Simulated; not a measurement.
Records of electronic-structure calculations.

### Simulated STM of Ag(110)-(2x1)-K surface alloy

The cell holds 10 atoms: 9 Ag and 1 K. Its edges and angles: a = 4.090 Å, b = 5.784 Å, c = 24.012 Å, α = 90.0°, β = 90.0°, γ = 90.0°. Vacuum lies along c.

```
Ag K
1.0
     4.09000    0.00000    0.00000
     0.00000    5.78413    0.00000
     0.00000    0.00000   24.01213
Ag K
9 1
Direct
  0.00000 0.00000 0.35399
  0.00000 0.50000 0.35399
  0.50000 0.25000 0.41421
  0.50000 0.75000 0.41421
  0.00000 0.00000 0.46641
  0.00000 0.50000 0.47393
  0.50000 0.24981 0.52932
  0.50000 0.75019 0.52932
  0.00000 0.00000 0.57680
  0.00000 0.50000 0.62468
```

```
method                                                                : plane-wave DFT, LDA, built-in PAW; Tersoff-Hamann images (and 3 further levels or steps)
program                                                               : unnamed code
settings of one run                                                   : cutoff 420 eV, 14×10×1 k-mesh, Fermi-Dirac occupations, smearing width 0.05 eV, surface Ag(110)-(2x1)-K surface alloy, biases (-0.3, -1, -2, 0.3, 1, 2) V, heights (2.5, 4) Å, PAW set soft 2
cost                                                                  : 6 runs, 6 min in all on 4 threads of Intel Xeon 6975P-C (Granite Rapids), shared host (the runs of this entry)
notes                                                                 : The program’s warnings: xc potential rough in thin density. The in-plane cell was held at the value typed in, not relaxed. Spin-orbit coupling is left out, which matters for the bands of elements this heavy.
work function                                                         : 2.04 eV
filled states, sample bias -0.3 V, setpoint the mean density at 2.5 Å : corrugation 0.47 Å, highest over K
filled states, sample bias -0.3 V, setpoint the mean density at 4 Å   : corrugation 0.34 Å, highest over K
filled states, sample bias -1 V, setpoint the mean density at 2.5 Å   : corrugation 0.11 Å, highest over Ag
filled states, sample bias -1 V, setpoint the mean density at 4 Å     : corrugation 0.093 Å, highest over K
filled states, sample bias -2 V, setpoint the mean density at 2.5 Å   : corrugation 0.13 Å, highest over Ag
filled states, sample bias -2 V, setpoint the mean density at 4 Å     : corrugation 0.067 Å, highest over K
empty states, sample bias +0.3 V, setpoint the mean density at 2.5 Å  : corrugation 0.70 Å, highest over K
empty states, sample bias +0.3 V, setpoint the mean density at 4 Å    : corrugation 0.59 Å, highest over K
empty states, sample bias +1 V, setpoint the mean density at 2.5 Å    : corrugation 0.54 Å, highest over K
empty states, sample bias +1 V, setpoint the mean density at 4 Å      : corrugation 0.23 Å, highest over K
```

The bright spots lie over K or, by bias and height, over Ag in the filled states and over K in the empty states, with corrugations from 0.067 to 0.70 Å. The window at +2 V reaches states that don't decay into the vacuum as tunnelling states do, and is left out.

[Logs are printed without paths, hosts, clocks, repeated set-up lines and the standing remarks that a program may print on its own settings, such as how far it seeks lower states.]

[Hosts, paths, dates, database ids (printed as entryN), source tags and the programs' standing remarks are cut or masked in the printed files.]
